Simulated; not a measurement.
# How the smearing shapes the phonons of Ag-Au-Ag stack of (111) layers

Does Ag-Au-Ag stack of (111) layers have a Kohn anomaly or a soft branch that a wide smearing hides? The first relaxation steps of the session are not shown, so no cell shown is the starting entry, unless a step says so.

Main program and level: unnamed code; DFT PBE, scalar-relativistic, plane waves, PAW.

## 1. The cell after earlier relaxation steps

The cell holds 3 atoms: 2 Ag and 1 Au. Cell: a = 2.850 Å, b = 2.850 Å, c = 33.222 Å, α = 90.0°, β = 90.0°, γ = 120.0°. Vacuum lies along c.

## 2. Relaxing tightly for phonons

Residual forces and stress shift phonon frequencies, so the cell is relaxed again, with tight thresholds and the mesh and smearing of this input. Earlier relaxation steps are not shown.

The input, input.yaml:

```yaml
crystal:
  lattice:
    - [2.8503103088, 0.0, 0.0]
    - [-1.4251551544, 2.4684411361, 0.0]
    - [0.0, 0.0, 33.22235726]
  atoms:
    - { symbol: Ag, position: [0.0, 0.0, 0.1601668434] }
    - { symbol: Au, position: [0.3333333333, 0.6666666667, 0.2364549252] }
    - { symbol: Ag, position: [0.6666666667, 0.3333333333, 0.312743007] }
  periodic: [true, true, false]
kpoints:
  mp_grid: { grid: [12, 12, 1] }
hamiltonian:
  xc: pbe
scf:
  occupations: { method: methfessel_paxton, width: 0.2 }
output:
  forces: true
  stress: true
  eigenvalues: true
  write_density: true
  write_potential: true
  elf: true
  volumetric_format: npy
relax:
  adjacent_minimum: "off"
  f_tol: 0.001
  max_steps: 60
  cell: { stress_2d_tol: 0.002 }
```

Command:

```bash
$ dft run input.yaml --threads 4 --pin off --max-ram 8192MiB --backend cpu --events-out ev --progress --plain --runs-dir out
```

Numbers of over 12 decimals in the logs are rounded to 6 here.

What it wrote:

```text
[the first part of the log is left out]
  E_paw        = -17511.796060  (= ΣΔE_a)
  E_vpaw       = -1186.618036  (= ΣTr[D̂ρ^β])
  E_aug_tail   = 0.002076  (compensation charges beyond the density's cutoff)
  E_ewald      = 114908.476061
  E_smearing   = 0.004298  (= −TS)
  E_closure    = 0.000000  (closes the sum)
  Σ components = -28329.751069   (vs F -28329.751069, Δ=0.00e0)
--- Forces (eV/Å), atoms counted from 1 ---
  atom   1  Ag    -0.00000000    -0.00000000     0.00000230
  atom   2  Au     0.00000000     0.00000000     0.00000000
  atom   3  Ag     0.00000000     0.00000000    -0.00000230
  max |Σ_I F_I| component: 2.31e-18 eV/Å
--- 2D stress c σ (N/m, compression-positive) ---
        0.000150       0.000000       0.000000
        0.000000       0.000150       0.000000
        0.000000       0.000000       0.000000
  P = ½ c Tr σ = 0.0002 N/m
--- Band table (eV; the first three rows and the last of 19) ---
  k-point 0: bands = ["-110.3240", "-96.3540", "-96.3540", "-61.7140", "-61.7140", "-61.7022", "-59.7895", "-59.7885", "-59.7860", "-59.7860", "-59.7859", "-59.7859", "-13.2570", "-11.0698", "-10.8307", "-9.6535", "-9.3694", "-9.3694", "-9.0838", "-9.0838", "-9.0487", "-9.0487", "-8.8659", "-8.0226", "-8.0226", "-7.9092", "-7.9092", "-7.4092", "-7.4092", "-6.3790", "-4.6385", "-0.6914 (-0.6937°)", "-0.1593 (-0.1913°)", "0.5287", "0.9928"]
  k-point 1: bands = ["-110.3233", "-96.3531", "-96.3531", "-61.7272", "-61.7173", "-61.7006", "-59.7958", "-59.7958", "-59.7884", "-59.7884", "-59.7883", "-59.7874", "-13.0316", "-10.9161", "-10.6550", "-9.6133", "-9.4695", "-9.2291", "-9.1902", "-9.0978", "-8.9850", "-8.9502", "-8.9445", "-8.1472", "-8.0769", "-8.0480", "-7.9162", "-7.4450", "-7.4122", "-6.1595", "-4.2089", "-0.5519 (-0.5539°)", "0.0170 (-0.0156°)", "0.6886", "1.1658"]
  k-point 2: bands = ["-110.3215", "-96.3505", "-96.3505", "-61.7630", "-61.7264", "-61.6963", "-59.8227", "-59.8226", "-59.7952", "-59.7952", "-59.7851", "-59.7844", "-12.4116", "-10.5591", "-10.2485", "-9.6871", "-9.5734", "-9.4201", "-9.1257", "-9.0921", "-8.8364", "-8.7203", "-8.6499", "-8.4578", "-8.2992", "-8.1857", "-7.9441", "-7.4254", "-7.3151", "-5.6516", "-3.1929", "-0.1282 (-0.1295°)", "0.5452 (0.5105°)", "1.1729", "1.6837"]
  k-point 18: bands = ["-110.3130", "-96.3382", "-96.3382", "-61.8514", "-61.8514", "-61.6757", "-59.8892", "-59.8890", "-59.8890", "-59.8889", "-59.7698", "-59.7698", "-10.0290", "-10.0290", "-9.9500", "-9.7188", "-9.7188", "-9.1553", "-8.9492", "-8.9492", "-8.9491", "-8.9465", "-8.4358", "-8.4358", "-7.7840", "-7.7840", "-7.4303", "-1.9025", "-0.4526", "-0.4526", "0.1568", "1.2045", "1.2045", "2.4766", "2.5750"]
  ° read free of the cell's end (the report's vacuum.weakly_bound_levels)
--- Relaxed structure (4 steps of the walk, 4 accepted, 1 SCFs on fresh bases) ---
  F+E_penalty+E_count = -28329.75106886 eV   max|allowed force component| = 2.300e-6 eV/Å   (the final SCF, on the basis selected at the relaxed cell)
  cell:  # Å, volume = 233.6763 Å³
    - [2.849881, 0.0, 0]
    - [-1.424941, 2.468070, 0]
    - [0, 0, 33.22235726]
  atoms:
    - { symbol: Ag, position: [0, 0, 0.160126] }
    - { symbol: Au, position: [0.333333, 0.666667, 0.2364549252] }
    - { symbol: Ag, position: [0.666667, 0.333333, 0.312784] }
```

Elapsed: 16 s, on 4 threads of Arm Neoverse V2, shared host; peak memory 0.63 GiB; 60 s of CPU time.

Little changed from the start: no atom moved by 0.005 Å and no cell edge by 0.1 %.

This step gave:

```
metallic on mesh  : yes
gap on the k-mesh : 0 eV
```

ELF in the ca plane at fractional y = 0.000, with atoms of Ag within 0.2 Å of it. It is the smooth field of the valence electrons, not physical close to the nuclei.

Values, 5 rows by 16 columns, each cell a mean:
```
0.00 0.00 0.02 0.11 0.32 0.63 0.25 0.20 0.20 0.13 0.18 0.17 0.08 0.01 0.00 0.00
0.00 0.00 0.01 0.09 0.19 0.28 0.17 0.30 0.29 0.16 0.27 0.18 0.09 0.01 0.00 0.00
0.00 0.00 0.01 0.08 0.16 0.17 0.17 0.35 0.35 0.18 0.34 0.20 0.09 0.02 0.00 0.00
0.00 0.00 0.02 0.10 0.23 0.40 0.19 0.26 0.26 0.15 0.22 0.17 0.08 0.01 0.00 0.00
0.00 0.00 0.02 0.11 0.35 0.71 0.28 0.19 0.18 0.13 0.18 0.18 0.08 0.01 0.00 0.00
```
Columns run along c (16.0 Å, from fractional 0.00 to 0.48 of the cell), rows up along a (2.8 Å). Atoms in or near the plane, at fractional coordinates: Ag at (0.16, 0.00).

Valence density in the ca plane at fractional y = 0.000, with atoms of Ag within 0.2 Å of it. It is the smooth field of the valence electrons, not physical close to the nuclei.

Values in e/Å³, 5 rows by 16 columns, each cell a mean:
```
 0  0  0  0  1 10  1  0  0  0  0  0  0  0  0  0
 0  0  0  0  0  1  0  1  1  0  1  0  0  0  0  0
 0  0  0  0  0  0  0  1  1  0  1  0  0  0  0  0
 0  0  0  0  0  3  0  0  0  0  0  0  0  0  0  0
 0  0  0  0  2 13  1  0  0  0  0  0  0  0  0  0
```
Columns run along c (16.0 Å, from fractional 0.00 to 0.48 of the cell), rows up along a (2.8 Å). Atoms in or near the plane, at fractional coordinates: Ag at (0.16, 0.00).

Electrostatic potential energy in the ca plane at fractional y = 0.000, with atoms of Ag within 0.2 Å of it. With pseudopotentials it is smooth inside the atoms' cores, unlike the true potential.

Ten even steps from '0' (-34 eV) to '9' (0 eV), each cell a mean:
```
99999999999840000589888999998899999999999999
99999999999972003788877889987789999999999999
99999999999987557898633688875578999999999999
99999999999998888997511578853358999999999999
99999999999998778998522588863368999999999999
99999999999985225888755789876678999999999999
99999999999851001689888899988889999999999999
99999999999840000489988999999999999999999999
```
Columns run along c (16.0 Å, from fractional 0.00 to 0.48 of the cell; values clipped at the 3rd and 97th percentile), rows up along a (2.8 Å). Atoms in or near the plane, at fractional coordinates: Ag at (0.16, 0.00).

## 3. Phonons along a line: Fermi–Dirac smearing of 0.1 eV

Each wavevector is solved by itself, so no interpolation smooths a dip of the branch.

The input, input.yaml:

```yaml
crystal:
  lattice:
    - [2.8498812353, 0.0, 0.0]
    - [-1.4249406176, 2.4680695475, 0.0]
    - [0.0, 0.0, 33.22235726]
  atoms:
    - { symbol: Ag, position: [0.0, 0.0, 0.1601258045] }
    - { symbol: Au, position: [0.3333333333, 0.6666666667, 0.2364549252] }
    - { symbol: Ag, position: [0.6666666667, 0.3333333333, 0.3127840459] }
  periodic: [true, true, false]
kpoints:
  mp_grid: { grid: [18, 18, 1] }
hamiltonian:
  xc: pbe
scf:
  occupations: { method: fermi_dirac, width: 0.1 }
output:
  eigenvalues: true
phonons:
  method: dfpt
  qpoints:
    - [0, 0, 0]
    - [0.166666667, 0.0, 0.0]
    - [0.333333333, 0.0, 0.0]
    - [0.5, 0.0, 0.0]
```

What it wrote:

```text
Warning: crystal.symmetry: narrowed to the stabiliser of the run's FFT grids — unitary ops 12 → 6. A phonons.method: dfpt run fills in the rows of the dynamical matrix that it does not solve by its symmetry operations, which is exact only for operations that map its FFT grids onto themselves: filled in by any other, the frequencies could depend on the order in which like atoms are typed, or, by more than the grids' own error, on where the crystal sits among the grids' points. Excluded: 6 operations. The run can therefore solve more perturbations, solve them on more k-points, or both, and cost more. [rest of the remark cut]
The run solves and reports these wavevectors of phonons.qpoints, in the list's order, at another value: [0.166666667, 0.0, 0.0] as [0.166667, 0.0, 0.0], [0.333333333, 0.0, 0.0] as [0.333333, 0.0, 0.0].
[...]
Crystal: 3 atoms, lattice volume = 233.676 Å³
Basis set: ecut = 420 eV, 4587 PW (Γ), exchange–correlation on 40×40×450 points (8 copies of the dense FFT grid, shifted against one another)
Bands: 35, of which v1, the nominal top of the filled ones, is band 29 counted from 1 (28 counted from 0)
Symmetry: 12 space group operations
k-points: 37 of 324 (irreducible under 6 space group operations, time reversal used)
[...]
SCF iter   1: F=—  HF=-28329.793485 eV  |F-HF|=—  |Δ(HF+E_count)|=         —  Δρ=9.53e-4  dr2=2.72e-3  ethr=1.77e-3  ⟨swp⟩=15.3  Hψ=9875  notcnv=0  defer=12
[...]
SCF iter  10: F=-28329.795974 eV  HF=-28329.795974 eV  |F-HF|=1.02e-10  |Δ(HF+E_count)|=  1.06e-10  Δρ=1.00e-8  dr2=1.39e-13  ethr=1.00e-12  ⟨swp⟩=20.3  Hψ=9808  notcnv=0
SCF 1 converged in 10 iterations: F = -28329.795974 eV  dr2 = 1.39e-13
[...]
NSCF: frozen V_eff on 37 k-points
WARN: eigensolver did not converge (k=7): 1 band(s) unlocked after 2 eigensolves, warm-restarted (20 sweeps on the last) at ethr=2.71e-12 eV (storage-precision floor; scheduled 1.00e-12 eV) (lowest unlocked band 34, counted from 0; max residual 1.88e-5 eV among the unlocked bands, 1.88e-5 eV over every band; other slots of this pass that fall short are told together in one closing line; warning suppressed until the next SCF loop or pass starts)
WARN: eigensolver did not converge in 4 slots of this pass, the one above among them; of largest residual over every band (k=22): 1 band(s) unlocked (lowest unlocked band 34, counted from 0; max residual 3.43e-5 eV among the unlocked bands, 3.43e-5 eV over every band); of lowest unlocked band (k=7): band 34
[...]
DFPT response loops at q = (0, 0, 0) (fractional): preconditioner auto → none (partly filled bands, converged f_vac=0.733); β = 0.50; Broyden in place of MSR1
[...]
SCF converged after 10 iterations
Free energy (F): -28329.795974 eV
[...]
Internal energy: -28329.761446 eV  (E = F + TS)
E sigma→0 (E₀):  -28329.778710 eV
Entropy (-TS):   -0.034528 eV (-11.509 meV/atom)
Fermi energy:    -4.677237 eV
[...]
--- Band table (eV; the first three rows and the last of 37) ---
  k-point 0: bands = [... 25 lower, -7.9182, -7.9182, -7.2764, -7.2764, -6.3651, -4.6159, -0.6847 (-0.6872°), -0.1647 (-0.1963°), ... 2 higher]
  k-point 1: bands = [... 25 lower, -7.9810, -7.9171, -7.3072, -7.2795, -6.2610, -4.4129, -0.6227 (-0.6250°), -0.0862 (-0.1181°), ... 2 higher]
  k-point 2: bands = [... 25 lower, -8.0699, -7.9239, -7.3183, -7.2891, -5.9947, -3.8854, -0.4358 (-0.4377°), 0.1493 (0.1163°), ... 2 higher]
  k-point 36: bands = [... 25 lower, -7.7440, -7.3243, -1.7620, -0.3635, -0.3635, 0.1653, 1.2035, 1.2035, ... 2 higher]
  ° read free of the cell's end (the report's vacuum.weakly_bound_levels)
--- Phonons (Γ-DFPT): 6 representative perturbations + reference (Σ response iterations 24) ---
  ASR residual: 1.263e-4 → 0.000e0 eV/Å²; symmetrization residual: 2.753e-5 eV/Å²
  The last average, over the group as it would stand without the narrowing to the FFT grids, took up to 5.215e-6 eV/Å² of the zone centre's force constants
  ASR residual per site (eV/Å²): 1.26e-4 1.24e-4 1.14e-4
  Γ frequencies (cm⁻¹): 0.00 0.00 0.00 25.13 25.13 37.48 37.48 66.10 99.32
  non-analytic LO–TO correction: not included (Born effective charges unavailable; polar crystals: no LO–TO splitting at Γ)
--- Phonons (arbitrary-q DFPT): 4 explicit q-points ---
  q = [0, 0, 0] (of the zone-centre solve; hermiticity 1.47e-5, symmetrization 7.25e-11, taken by the last average 1.40e-6): -0.00 0.00 0.00 25.13 25.13 37.48 37.48 66.10 99.32
  q = [0.166667, 0, 0] (6 solved perturbations in 1485 linear systems a pass and spin channel, the states on 324 of 324 k-point pairs; hermiticity 4.17e-5, symmetrization 1.59e-9, taken by the last average 7.04e-6): 16.83 36.79 49.24 51.83 55.62 76.40 84.33 89.60 100.82
[...]
sum rule: each row above includes the acoustic sum rule's correction from the zone centre's row sums; it moved no ω² by more than (0.56 cm⁻¹)²
```

Elapsed: 15 min, on 4 threads; peak memory 4.7 GiB; 60 min of CPU time.

Reading the cycles: dr2 is the Hartree energy of the density residual (eV), the measure of convergence; HF is the Harris–Foulkes estimate of the energy, which meets the free energy F at convergence.

Each wavevector solved by linear response. The frequency by |q| along the line; 7 of 9 lines:

| \|q\| along the line (Å⁻¹) | mode 1 (cm⁻¹) | mode 2 (cm⁻¹) | mode 3 (cm⁻¹) | mode 4 (cm⁻¹) | mode 5 (cm⁻¹) | mode 6 (cm⁻¹) | mode 7 (cm⁻¹) |
| --- | --- | --- | --- | --- | --- | --- | --- |
| 0.000 | 0 | 0 | 0 | 25.1 | 25.1 | 37.5 | 37.5 |
| 0.424 | 16.8 | 36.8 | 49.2 | 51.8 | 55.6 | 76.4 | 84.3 |
| 0.849 | 35.3 | 54.7 | 62.1 | 73.7 | 81.9 | 83.1 | 129 |
| 1.273 | 45.9 | 54.7 | 68.9 | 72.3 | 93.2 | 94.2 | 148 |

## 4. Results

| Quantity | Value |
| --- | --- |
| phonon run of the rows without a label of their own | PBE, k 18×18×1 |
| lowest branch at the last solved point, Fermi–Dirac 0.1 eV | 45.9 cm⁻¹ at \|q\| = 1.27 Å⁻¹ |

What this shows: Spin–orbit coupling, left out here, matters for Au. The structure was built by hand as an ordered model, and its stability against other phases was not tested.

[Logs are printed without paths, hosts, clocks, repeated set-up lines and the standing remarks that a program may print on its own settings, such as how far it seeks lower states.]

[Hosts, paths, dates, database ids (printed as entryN), source tags and the programs' standing remarks are cut or masked in the printed files.]
